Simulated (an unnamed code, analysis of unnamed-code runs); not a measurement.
# A hop of Be in MgB2C2 (Pnnm), charge 0, part 3 of 5

How high is the barrier when Be changes place in MgB2C2 (Pnnm)? The case: Be_i hop between interstitial places, charge 0, in a cell of 60 host atoms with 1 Be put in.

unnamed code; plane-wave PAW DFT, PBEsol; nudged elastic band between two relaxed defect structures.

So far: The starting structure; Relaxation of the start point, charge 0; Relaxation of the end point, charge 0.

## 4. Nudged elastic band, charge 0

5 movable images are laid between the ends on a pair-potential path, which keeps atoms from colliding in the first guess. Each image feels the true force across the path and a spring force along it. The highest image is set to climb to the top of the path.

This step: plane-wave PAW DFT, PBEsol; nudged elastic band between two relaxed defect structures.

q0.neb/input.yaml reads:

```yaml
crystal:
  lattice:
    - [4.61704896, 7.1710112, 0.0]
    - [-4.61704896, 7.1710112, 0.0]
    - [0.0, 0.0, 8.29768847]
  atoms:
    - { symbol: Mg, position: [-0.00091881, 0.49096433, 0.16783704] }
    - { symbol: Mg, position: [0.50239704, 0.00560296, 0.16565871] }
    - { symbol: Mg, position: [0.01558518, -0.01823621, -0.00420488] }
    - { symbol: Mg, position: [0.48757589, 0.51449249, -0.0025626] }
    - { symbol: B, position: [0.31207154, 0.41639689, 0.16549115] }
    - { symbol: B, position: [0.81688999, 0.92164618, 0.1647677] }
    - { symbol: B, position: [0.18608694, 0.08259415, 0.1654417] }
    - { symbol: B, position: [0.68736916, 0.58231421, 0.16665127] }
    - { symbol: B, position: [0.42095405, 0.8169836, -0.00090642] }
    - { symbol: B, position: [0.90829042, 0.30430126, -0.00279016] }
    - { symbol: B, position: [0.07920165, 0.68246588, -0.00108904] }
    - { symbol: B, position: [0.58646372, 0.19405406, -0.00461363] }
    - { symbol: C, position: [-0.02113705, 0.207989, 0.16659103] }
    - { symbol: C, position: [0.49866645, 0.72780039, 0.1659349] }
    - { symbol: C, position: [0.51149862, 0.28346463, 0.16487596] }
    - { symbol: C, position: [1.00246964, 0.77092551, 0.16533951] }
    - { symbol: C, position: [0.22066323, 0.49144945, -0.00116462] }
    - { symbol: C, position: [0.723818, 0.00057307, -0.0033909] }
    - { symbol: C, position: [0.27726339, 1.00876794, 6.82e-06] }
    - { symbol: C, position: [0.77599833, 0.49942397, -1.136e-05] }
    - { symbol: Mg, position: [-0.00213519, 0.49352295, 0.49888384] }
    - { symbol: Mg, position: [0.4957323, 0.01197053, 0.49980613] }
    - { symbol: Mg, position: [0.03511881, -0.0310694, 0.33637283] }
    - { symbol: Mg, position: [0.49317941, 0.50989713, 0.33574912] }
    - { symbol: B, position: [0.30955097, 0.415781, 0.50084594] }
    - { symbol: B, position: [0.8153072, 0.92205844, 0.49771573] }
    - { symbol: B, position: [0.1883409, 0.08746436, 0.50068836] }
    - { symbol: B, position: [0.68852761, 0.58276479, 0.49901047] }
    - { symbol: B, position: [0.4204258, 0.81657413, 0.33267362] }
    - { symbol: B, position: [0.90360453, 0.30319744, 0.33646606] }
    - { symbol: B, position: [0.0802766, 0.6816006, 0.33145465] }
    - { symbol: B, position: [0.58599974, 0.19904993, 0.33817129] }
    - { symbol: C, position: [-0.00571848, 0.21836531, 0.50016361] }
    - { symbol: C, position: [0.49905145, 0.72873612, 0.4994562] }
    - { symbol: C, position: [0.50245927, 0.28423349, 0.50213751] }
    - { symbol: C, position: [1.00161095, 0.77328131, 0.49911123] }
    - { symbol: C, position: [0.22265498, 0.49087199, 0.33201437] }
    - { symbol: C, position: [0.73325303, 0.01046873, 0.32947855] }
    - { symbol: C, position: [0.27896226, 1.01066942, 0.33243517] }
    - { symbol: C, position: [0.77324707, 0.50096951, 0.33330691] }
    - { symbol: Mg, position: [-0.0003701, 0.49367883, 0.83228298] }
    - { symbol: Mg, position: [0.50327289, 0.00149413, 0.83107676] }
    - { symbol: Mg, position: [0.00196919, -0.0034663, 0.66658655] }
    - { symbol: Mg, position: [0.49741472, 0.50570658, 0.66577354] }
    - { symbol: B, position: [0.31007817, 0.41634025, 0.83152095] }
    - { symbol: B, position: [0.8104769, 0.91871997, 0.83127621] }
    - { symbol: B, position: [0.18817112, 0.08466071, 0.8323351] }
    - { symbol: B, position: [0.68947036, 0.58160659, 0.83251758] }
    - { symbol: B, position: [0.42009537, 0.81619978, 0.66605335] }
    - { symbol: B, position: [0.9135679, 0.30702394, 0.66627934] }
    - { symbol: B, position: [0.07883215, 0.68484109, 0.66636217] }
    - { symbol: B, position: [0.58470609, 0.19408624, 0.66574413] }
    - { symbol: C, position: [-0.00817339, 0.21621311, 0.83283802] }
    - { symbol: C, position: [0.49823202, 0.72661741, 0.83255303] }
    - { symbol: C, position: [0.50524364, 0.28364253, 0.8318469] }
    - { symbol: C, position: [1.00138761, 0.77353931, 0.83210403] }
    - { symbol: C, position: [0.21910985, 0.49331342, 0.66618027] }
    - { symbol: C, position: [0.72229102, -0.00013342, 0.66358971] }
    - { symbol: C, position: [0.27945687, 1.00822355, 0.66703848] }
    - { symbol: C, position: [0.77714545, 0.50107851, 0.66658547] }
    - { symbol: Be, position: [0.76580669, 0.1869999, 0.19688558] }
basis:
  ecutwfc: 420
  xc_grid: 2
hamiltonian:
  xc: pbesol
kpoints:
  mp_grid: { grid: [1, 1, 1], shift: [0.25, 0.25, 0.25] }
scf:
  occupations: { method: fixed }
  max_iter: 120
output:
  forces: true
neb:
  images: 5
  f_tol: 0.04
  climbing: true
  initial_path: idpp
  max_iterations: 45
  order_check: true
  final_atoms:
    - { symbol: Mg, position: [-0.00045438, 0.49329683, 0.165109] }
    - { symbol: Mg, position: [0.50315046, 0.00113276, 0.16389701] }
[... 3 atom lines left out ...]
    - { symbol: B, position: [0.81038847, 0.91819629, 0.1640652] }
[... 6 atom lines left out ...]
    - { symbol: C, position: [-0.00809568, 0.21561478, 0.16565908] }
[... 1 atom line left out ...]
    - { symbol: C, position: [0.5052344, 0.28313584, 0.16465012] }
[... 7 atom lines left out ...]
    - { symbol: Mg, position: [0.01527781, -0.0185497, 0.3285673] }
[... 2 atom lines left out ...]
    - { symbol: B, position: [0.81687933, 0.92130239, 0.49756596] }
[... 3 atom lines left out ...]
    - { symbol: B, position: [0.90836592, 0.3036788, 0.33001568] }
[... 1 atom line left out ...]
    - { symbol: B, position: [0.58642932, 0.19356084, 0.32820827] }
    - { symbol: C, position: [-0.02099889, 0.20740357, 0.49942814] }
[... 1 atom line left out ...]
    - { symbol: C, position: [0.51155272, 0.28296056, 0.49768187] }
[... 2 atom lines left out ...]
    - { symbol: C, position: [0.72375201, 2.973e-05, 0.329367] }
[... 1 atom line left out ...]
    - { symbol: C, position: [0.77607107, 0.49879254, 0.33281018] }
[... 20 atom lines left out ...]
    - { symbol: Be, position: [0.76591717, 0.18659003, 0.52986115] }
```

Launch:

```console
$ dft run input.yaml --threads 4 --pin off --max-ram 7536MiB --backend cpu --events-out ev --progress --plain --runs-dir out
```

Numbers of over 12 decimals in the logs are rounded to 6 here.

Output:

```text
[...]
Warning: neb: disabling space-group detection — the band's intermediate images generally break the endpoint symmetry, so the full k-mesh is solved, and no spatial operation symmetrises the density, except that a semilocal band can use its path's symmetry [...]
[...]
parallel-image band execution: 4 concurrent image workers
NEB image 0
Crystal: 61 atoms, lattice volume = 549.455 Å³
Basis set: ecut = 420 eV, 10723 PW (Γ), exchange–correlation on 120×120×120 points (8 copies of the dense FFT grid, shifted against one another)
Bands: 206, of which v1, the nominal top of the filled ones, is band 145 counted from 1 (144 counted from 0)
Symmetry: 1 space group operations
k-points: 1
[...]
SCF iter   1: F=—  HF=-32626.517278 eV  |F-HF|=—  |Δ(HF+E_count)|=         —  Δρ=7.20e-3  dr2=4.18e-1  ethr=1.77e-3  ⟨swp⟩=5.0  Hψ=686  notcnv=0  defer=57
[...]
SCF iter   8: F=-32626.406917 eV  HF=-32626.406917 eV  |F-HF|=9.70e-9  |Δ(HF+E_count)|=   9.20e-8  Δρ=2.60e-6  dr2=5.13e-8  ethr=3.45e-11  ⟨swp⟩=4.0  Hψ=624  notcnv=0
SCF 1 converged in 8 iterations: F = -32626.406917 eV  dr2 = 5.13e-8
[...]
NSCF: frozen V_eff on 1 k-points
NEB image 6
SCF iter   1: F=—  HF=-32626.515997 eV  |F-HF|=—  |Δ(HF+E_count)|=         —  Δρ=7.20e-3  dr2=4.20e-1  ethr=1.77e-3  ⟨swp⟩=5.0  Hψ=639  notcnv=0  defer=57
[...]
SCF iter   8: F=-32626.406940 eV  HF=-32626.406940 eV  |F-HF|=1.01e-8  |Δ(HF+E_count)|=   1.02e-7  Δρ=2.62e-6  dr2=5.24e-8  ethr=3.45e-11  ⟨swp⟩=4.0  Hψ=624  notcnv=0
SCF 2 converged in 8 iterations: F = -32626.406940 eV  dr2 = 5.24e-8
[...]
NEB end point (image 0): max|allowed force component| = 1.441e-2 eV/Å (the criterion of neb.relax_end_points is 1.000e-2)
NEB end point (image 6): max|allowed force component| = 1.152e-2 eV/Å (the criterion of neb.relax_end_points is 1.000e-2)
NEB image 1
SCF iter   1: F=—  HF=-32625.879244 eV  |F-HF|=—  |Δ(HF+E_count)|=         —  Δρ=7.16e-3  dr2=3.88e-1  ethr=1.77e-3  ⟨swp⟩=4.0  Hψ=639  notcnv=0  defer=56
[...]
SCF iter   8: F=-32625.782082 eV  HF=-32625.782082 eV  |F-HF|=5.03e-9  |Δ(HF+E_count)|=   1.38e-8  Δρ=2.48e-6  dr2=5.10e-8  ethr=3.45e-11  ⟨swp⟩=3.0  Hψ=730  notcnv=0
SCF 3 converged in 8 iterations: F = -32625.782082 eV  dr2 = 5.10e-8
NEB image 2
SCF iter   1: F=—  HF=-32624.805591 eV  |F-HF|=—  |Δ(HF+E_count)|=         —  Δρ=6.55e-3  dr2=2.62e-1  ethr=1.77e-3  ⟨swp⟩=5.0  Hψ=687  notcnv=0  defer=56
[...]
SCF iter   9: F=-32624.738470 eV  HF=-32624.738470 eV  |F-HF|=1.31e-8  |Δ(HF+E_count)|=   2.00e-8  Δρ=1.58e-6  dr2=2.59e-8  ethr=3.45e-11  ⟨swp⟩=4.0  Hψ=558  notcnv=0
SCF 4 converged in 9 iterations: F = -32624.738470 eV  dr2 = 2.59e-8
NEB image 3
SCF iter   1: F=—  HF=-32624.611268 eV  |F-HF|=—  |Δ(HF+E_count)|=         —  Δρ=6.54e-3  dr2=2.56e-1  ethr=1.77e-3  ⟨swp⟩=5.0  Hψ=683  notcnv=0  defer=56
[...]
SCF iter   9: F=-32624.544473 eV  HF=-32624.544473 eV  |F-HF|=1.13e-8  |Δ(HF+E_count)|=   4.85e-8  Δρ=1.50e-6  dr2=2.53e-8  ethr=3.45e-11  ⟨swp⟩=4.0  Hψ=560  notcnv=0
SCF 5 converged in 9 iterations: F = -32624.544473 eV  dr2 = 2.53e-8
NEB image 4
SCF iter   1: F=—  HF=-32625.255230 eV  |F-HF|=—  |Δ(HF+E_count)|=         —  Δρ=6.46e-3  dr2=2.50e-1  ethr=1.77e-3  ⟨swp⟩=5.0  Hψ=682  notcnv=0  defer=57
[...]
SCF iter   9: F=-32625.188514 eV  HF=-32625.188514 eV  |F-HF|=1.03e-8  |Δ(HF+E_count)|=   9.77e-9  Δρ=1.44e-6  dr2=2.15e-8  ethr=3.45e-11  ⟨swp⟩=4.0  Hψ=558  notcnv=0
SCF 6 converged in 9 iterations: F = -32625.188514 eV  dr2 = 2.15e-8
NEB image 5
SCF iter   1: F=—  HF=-32626.054417 eV  |F-HF|=—  |Δ(HF+E_count)|=         —  Δρ=6.61e-3  dr2=2.84e-1  ethr=1.77e-3  ⟨swp⟩=5.0  Hψ=686  notcnv=0  defer=57
[...]
SCF iter   9: F=-32625.980137 eV  HF=-32625.980137 eV  |F-HF|=3.03e-9  |Δ(HF+E_count)|=   1.34e-9  Δρ=1.07e-6  dr2=8.44e-9  ethr=3.45e-11  ⟨swp⟩=4.0  Hψ=510  notcnv=0
SCF 7 converged in 9 iterations: F = -32625.980137 eV  dr2 = 8.44e-9
NEB iter   1: max|band force component| = 2.054e0 eV/Å  barrier→ = 1.8624 eV  barrier← = 1.8625 eV  Δτ_max = 0.1339 Å  (60 SCF iters)
NEB image 1
[...]
SCF iter   8: F=-32625.973149 eV  HF=-32625.973149 eV  |F-HF|=7.97e-10  |Δ(HF+E_count)|=   2.27e-9  Δρ=8.49e-7  dr2=5.74e-9  ethr=3.45e-11  ⟨swp⟩=4.0  Hψ=492  notcnv=0
SCF 8 converged in 8 iterations: F = -32625.973149 eV  dr2 = 5.74e-9
NEB image 2
[...]
SCF iter   8: F=-32625.138150 eV  HF=-32625.138150 eV  |F-HF|=4.11e-9  |Δ(HF+E_count)|=   1.22e-7  Δρ=1.90e-6  dr2=2.95e-8  ethr=3.45e-11  ⟨swp⟩=4.0  Hψ=632  notcnv=0
SCF 9 converged in 8 iterations: F = -32625.138150 eV  dr2 = 2.95e-8
NEB image 3
[...]
SCF iter   8: F=-32625.118601 eV  HF=-32625.118601 eV  |F-HF|=2.89e-8  |Δ(HF+E_count)|=   1.85e-7  Δρ=2.85e-6  dr2=8.62e-8  ethr=3.45e-11  ⟨swp⟩=4.0  Hψ=631  notcnv=0
SCF 10 converged in 8 iterations: F = -32625.118601 eV  dr2 = 8.62e-8
NEB image 4
[...]
SCF iter   8: F=-32625.761434 eV  HF=-32625.761434 eV  |F-HF|=2.71e-9  |Δ(HF+E_count)|=   4.97e-8  Δρ=1.70e-6  dr2=2.62e-8  ethr=3.45e-11  ⟨swp⟩=4.0  Hψ=597  notcnv=0
SCF 11 converged in 8 iterations: F = -32625.761434 eV  dr2 = 2.62e-8
NEB image 5
[...]
SCF iter   8: F=-32626.184876 eV  HF=-32626.184876 eV  |F-HF|=2.08e-9  |Δ(HF+E_count)|=   3.43e-8  Δρ=1.17e-6  dr2=1.19e-8  ethr=3.45e-11  ⟨swp⟩=4.0  Hψ=612  notcnv=0
SCF 12 converged in 8 iterations: F = -32626.184876 eV  dr2 = 1.19e-8
NEB iter   2: max|band force component| = 9.799e-1 eV/Å  barrier→ = 1.2883 eV  barrier← = 1.2883 eV  Δτ_max = 0.1995 Å  (40 SCF iters)
NEB image 1
[...]
SCF iter   8: F=-32626.082715 eV  HF=-32626.082715 eV  |F-HF|=2.17e-9  |Δ(HF+E_count)|=   9.18e-9  Δρ=1.47e-6  dr2=1.62e-8  ethr=3.45e-11  ⟨swp⟩=4.0  Hψ=558  notcnv=0
SCF 13 converged in 8 iterations: F = -32626.082715 eV  dr2 = 1.62e-8
NEB image 2
[...]
SCF iter   8: F=-32625.350068 eV  HF=-32625.350068 eV  |F-HF|=2.41e-8  |Δ(HF+E_count)|=   1.99e-7  Δρ=3.09e-6  dr2=7.29e-8  ethr=3.45e-11  ⟨swp⟩=3.0  Hψ=656  notcnv=0
SCF 14 converged in 8 iterations: F = -32625.350068 eV  dr2 = 7.29e-8
NEB image 3
[...]
SCF iter   8: F=-32625.358667 eV  HF=-32625.358667 eV  |F-HF|=6.66e-9  |Δ(HF+E_count)|=   1.79e-7  Δρ=3.10e-6  dr2=8.95e-8  ethr=3.45e-11  ⟨swp⟩=3.0  Hψ=737  notcnv=0
SCF 15 converged in 8 iterations: F = -32625.358667 eV  dr2 = 8.95e-8
NEB image 4
[...]
SCF iter   7: F=-32625.612918 eV  HF=-32625.612918 eV  |F-HF|=1.69e-8  |Δ(HF+E_count)|=   4.79e-8  Δρ=1.71e-6  dr2=2.90e-8  ethr=3.45e-11  ⟨swp⟩=4.0  Hψ=555  notcnv=0
SCF 129 converged in 7 iterations: F = -32625.612918 eV  dr2 = 2.90e-8
NEB point between images 2 and 3
[...]
SCF iter   8: F=-32625.636347 eV  HF=-32625.636348 eV  |F-HF|=4.06e-9  |Δ(HF+E_count)|=   9.20e-9  Δρ=1.44e-6  dr2=1.66e-8  ethr=3.45e-11  ⟨swp⟩=4.0  Hψ=555  notcnv=0
SCF 130 converged in 8 iterations: F = -32625.636347 eV  dr2 = 1.66e-8
NEB point between images 3 and 4
[...]
SCF iter   7: F=-32625.748513 eV  HF=-32625.748513 eV  |F-HF|=1.22e-8  |Δ(HF+E_count)|=   2.84e-8  Δρ=1.81e-6  dr2=2.56e-8  ethr=3.45e-11  ⟨swp⟩=4.0  Hψ=556  notcnv=0
SCF 131 converged in 7 iterations: F = -32625.748513 eV  dr2 = 2.56e-8
NEB point between images 3 and 4
[...]
SCF iter   8: F=-32625.946690 eV  HF=-32625.946690 eV  |F-HF|=3.66e-9  |Δ(HF+E_count)|=  1.56e-10  Δρ=1.44e-6  dr2=1.86e-8  ethr=3.45e-11  ⟨swp⟩=4.0  Hψ=556  notcnv=0
SCF 132 converged in 8 iterations: F = -32625.946690 eV  dr2 = 1.86e-8
NEB point between images 5 and 6
[...]
SCF iter   8: F=-32626.293577 eV  HF=-32626.293577 eV  |F-HF|=8.94e-9  |Δ(HF+E_count)|=   2.72e-8  Δρ=1.40e-6  dr2=1.95e-8  ethr=3.45e-11  ⟨swp⟩=4.0  Hψ=501  notcnv=0
SCF 133 converged in 8 iterations: F = -32626.293577 eV  dr2 = 1.95e-8
NEB point between images 5 and 6
[...]
SCF iter   8: F=-32626.366641 eV  HF=-32626.366641 eV  |F-HF|=1.02e-8  |Δ(HF+E_count)|=   1.31e-7  Δρ=2.62e-6  dr2=5.81e-8  ethr=3.45e-11  ⟨swp⟩=4.0  Hψ=617  notcnv=0
SCF 134 converged in 8 iterations: F = -32626.366641 eV  dr2 = 5.81e-8
NEB iter  19: max|band force component| = 3.759e-2 eV/Å  barrier→ = 0.7909 eV  barrier← = 0.7909 eV  CI = image 2  Δτ_max = 0.0000 Å  (318 SCF iters)
SCF converged after 5 iterations
Free energy (F): -32625.616010 eV
[...]
Internal energy: -32625.616010 eV  (E = F + TS)
E sigma→0 (E₀):  -32625.616010 eV
Fermi energy:    8.976638 eV
[...]
--- Forces (eV/Å), atoms counted from 1 ---
  atom   1  Mg    -0.00072289     0.00101971    -0.00006545
  atom   2  Mg    -0.00022866     0.00197345    -0.00031207
  [... 10 atoms left out ...]
  atom  13  C      0.00069402    -0.00332864    -0.00033819
  [... 1 atom left out ...]
  atom  15  C     -0.00010196     0.00135963     0.00004817
  [... 7 atoms left out ...]
  atom  23  Mg    -0.00016372    -0.01041536     0.00254097
  [... 2 atoms left out ...]
  atom  26  B     -0.00218044    -0.00265824    -0.00003746
  [... 3 atoms left out ...]
  atom  30  B     -0.00314191     0.01120859     0.00061867
  [... 1 atom left out ...]
  atom  32  B      0.00057302     0.00210446     0.00005650
  atom  33  C     -0.00108538    -0.00241861    -0.00271907
  [... 1 atom left out ...]
  atom  35  C     -0.00068914     0.00045149    -0.00042283
  [... 2 atoms left out ...]
  atom  38  C      0.00279685     0.02644042    -0.00298297
  [... 22 atoms left out ...]
  atom  61  Be     0.00449614    -0.03815937     0.00596353
  max |Σ_I F_I| component: 6.24e-5 eV/Å
--- Band table (eV) ---
[...]
this run last wrote the band of iteration 19 to <dir>
--- NEB band (7 images, 19 band iterations, 944 SCF iterations) ---
  forward barrier  = 0.790906 eV
  backward barrier = 0.790930 eV
  climbing image's point = a first-order saddle point (lowest curvatures found: -0.78 and 0.82 eV/Å²)
  energies are F+E_penalty+E_count in eV, relative to image 0
  image     s (Å)  Δ vs image 0  max|band force component| (eV/Å)
      0    0.0000      0.000000                                 —
      1    0.7159      0.413319                          2.131e-2
  *   2    1.4319      0.790906                          3.759e-2
      3    2.0148      0.722072                          2.491e-2
      4    2.5977      0.350823                          2.576e-3
      5    3.1803      0.113414                          9.451e-3
      6    3.7629     -0.000023                                 —
  saddle-point geometry (image 2):
  cell:  # Å, volume = 549.4548 Å³
    - [4.61704896, 7.1710112, 0.0]
    - [-4.61704896, 7.1710112, 0.0]
    - [0.0, 0.0, 8.29768847]
  atoms:
    - { symbol: Mg, position: [-0.001754, 0.491064, 0.163474] }
    - { symbol: Mg, position: [0.499345, 0.013587, 0.165421] }
    - { symbol: Mg, position: [-0.000219, -0.004523, 0.001256] }
    - { symbol: Mg, position: [0.489123, 0.509896, -0.000927] }
    - { symbol: B, position: [0.307972, 0.413521, 0.164796] }
    - { symbol: B, position: [0.815122, 0.921071, 0.166932] }
    - { symbol: B, position: [0.184853, 0.090990, 0.165548] }
    - { symbol: B, position: [0.685772, 0.587707, 0.165708] }
    - { symbol: B, position: [0.416608, 0.819757, -0.001269] }
    - { symbol: B, position: [0.905776, 0.308702, -0.001680] }
    - { symbol: B, position: [0.077279, 0.683401, -0.001952] }
    - { symbol: B, position: [0.584536, 0.195233, -0.001695] }
    - { symbol: C, position: [-0.015534, 0.218137, 0.168385] }
    - { symbol: C, position: [0.497280, 0.732800, 0.165327] }
    - { symbol: C, position: [0.500961, 0.282986, 0.164100] }
    - { symbol: C, position: [0.997133, 0.766177, 0.165749] }
    - { symbol: C, position: [0.217783, 0.492735, -0.002332] }
    - { symbol: C, position: [0.722391, 0.000995, -0.000702] }
    - { symbol: C, position: [0.273576, 1.011884, -0.000766] }
    - { symbol: C, position: [0.773146, 0.502913, -0.000963] }
    - { symbol: Mg, position: [-0.003429, 0.493203, 0.501905] }
    - { symbol: Mg, position: [0.496476, 0.015532, 0.499061] }
    - { symbol: Mg, position: [0.116463, -0.106418, 0.331476] }
    - { symbol: Mg, position: [0.500376, 0.501753, 0.332730] }
    - { symbol: B, position: [0.308228, 0.414229, 0.500411] }
    - { symbol: B, position: [0.813902, 0.920326, 0.497835] }
    - { symbol: B, position: [0.184039, 0.090939, 0.498191] }
    - { symbol: B, position: [0.685776, 0.587794, 0.499145] }
    - { symbol: B, position: [0.424991, 0.820923, 0.332321] }
    - { symbol: B, position: [0.907781, 0.319518, 0.333616] }
    - { symbol: B, position: [0.069439, 0.670308, 0.332194] }
    - { symbol: B, position: [0.586007, 0.200137, 0.332688] }
    - { symbol: C, position: [-0.013126, 0.220400, 0.496287] }
    - { symbol: C, position: [0.497437, 0.732912, 0.499366] }
    - { symbol: C, position: [0.501893, 0.283827, 0.501027] }
    - { symbol: C, position: [0.997582, 0.767755, 0.499244] }
    - { symbol: C, position: [0.219363, 0.487575, 0.332619] }
    - { symbol: C, position: [0.729473, 0.007159, 0.331856] }
    - { symbol: C, position: [0.282335, 1.017014, 0.331964] }
    - { symbol: C, position: [0.770778, 0.511682, 0.332777] }
    - { symbol: Mg, position: [-0.002680, 0.494534, 0.832375] }
    - { symbol: Mg, position: [0.498507, 0.006906, 0.832186] }
    - { symbol: Mg, position: [-0.002093, -0.002319, 0.662082] }
    - { symbol: Mg, position: [0.492600, 0.507581, 0.665565] }
    - { symbol: B, position: [0.308927, 0.416414, 0.832217] }
    - { symbol: B, position: [0.808854, 0.918762, 0.832163] }
    - { symbol: B, position: [0.182085, 0.086578, 0.832022] }
    - { symbol: B, position: [0.685451, 0.584327, 0.832383] }
    - { symbol: B, position: [0.415999, 0.819310, 0.665704] }
    - { symbol: B, position: [0.906213, 0.309060, 0.666215] }
    - { symbol: B, position: [0.077392, 0.683921, 0.666726] }
    - { symbol: B, position: [0.584036, 0.195118, 0.666009] }
    - { symbol: C, position: [-0.014278, 0.218544, 0.832346] }
    - { symbol: C, position: [0.493163, 0.728152, 0.832319] }
    - { symbol: C, position: [0.504920, 0.283504, 0.832149] }
    - { symbol: C, position: [1.000941, 0.776705, 0.832252] }
    - { symbol: C, position: [0.217395, 0.492056, 0.666935] }
    - { symbol: C, position: [0.721224, -0.000607, 0.664513] }
    - { symbol: C, position: [0.273383, 1.011015, 0.665378] }
    - { symbol: C, position: [0.773051, 0.502954, 0.666191] }
    - { symbol: Be, position: [0.837567, 0.145434, 0.312877] }
```

The job ended after 23 min (4 threads of Arm Neoverse N1, shared host; peak memory 2.9 GiB; 66 min of CPU time).

In the SCF lines HF is the Harris–Foulkes energy and dr2 the Hartree energy of the density residual, in eV; the loop may stop once dr2 is under the threshold and the program's other checks hold. Hψ counts applications of the Hamiltonian.

The path, image by image:

```
image  path (Å)  energy (eV)    Be61: x, y, z (Å)
    0     0.000       0.0000  2.672, 6.833, 1.634
    1     0.716       0.4133  2.954, 6.927, 2.039
    2     1.432       0.7909  3.196, 7.049, 2.596
    3     2.015       0.7221  3.101, 7.000, 3.130
    4     2.598       0.3508  2.900, 6.896, 3.559
    5     3.180       0.1134  2.724, 6.773, 3.941
    6     3.763       0.0000  2.675, 6.830, 4.397
```

Numbers from this step:

```yaml
free_energy: -32625.6160 eV
barrier_forward: 0.7909 eV
barrier_backward: 0.7909 eV
end_less_start: -2.35e-5 eV
hop_length: 2.763 Å
```

Track of the atom that was set to move:

```
image  x (Å)  y (Å)  z (Å)  nearest neighbour  distance (Å)
    0  2.672  6.833  1.634                  B         1.899
    1  2.954  6.927  2.039                  C         1.823
    2  3.196  7.049  2.596                  C         1.779
    3  3.101      7   3.13                  C         1.769
    4    2.9  6.896  3.559                  C         1.824
    5  2.724  6.773  3.941                  C         1.922
    6  2.675   6.83  4.397                  B         1.899
```

The band met its tolerance of 0.04 eV/Å after 19 iterations, with image 2 on top (the start counts as 0). Be61, which moves farthest between the ends, has 3 B at 1.90 to 2.16 Å and 3 C at 1.91 to 1.99 Å nearest at the start and 2 C at 1.78 to 2.01 Å and 2 B at 1.82 to 2.00 Å at the top.

(Continued in part 4 of 5.)

[Logs are printed without paths, hosts, clocks, repeated set-up lines and the standing remarks that a program may print on its own settings, such as how far it seeks lower states.]

[Hosts, paths, dates, database ids (printed as entryN), source tags and the programs' standing remarks are cut or masked in the printed files.]
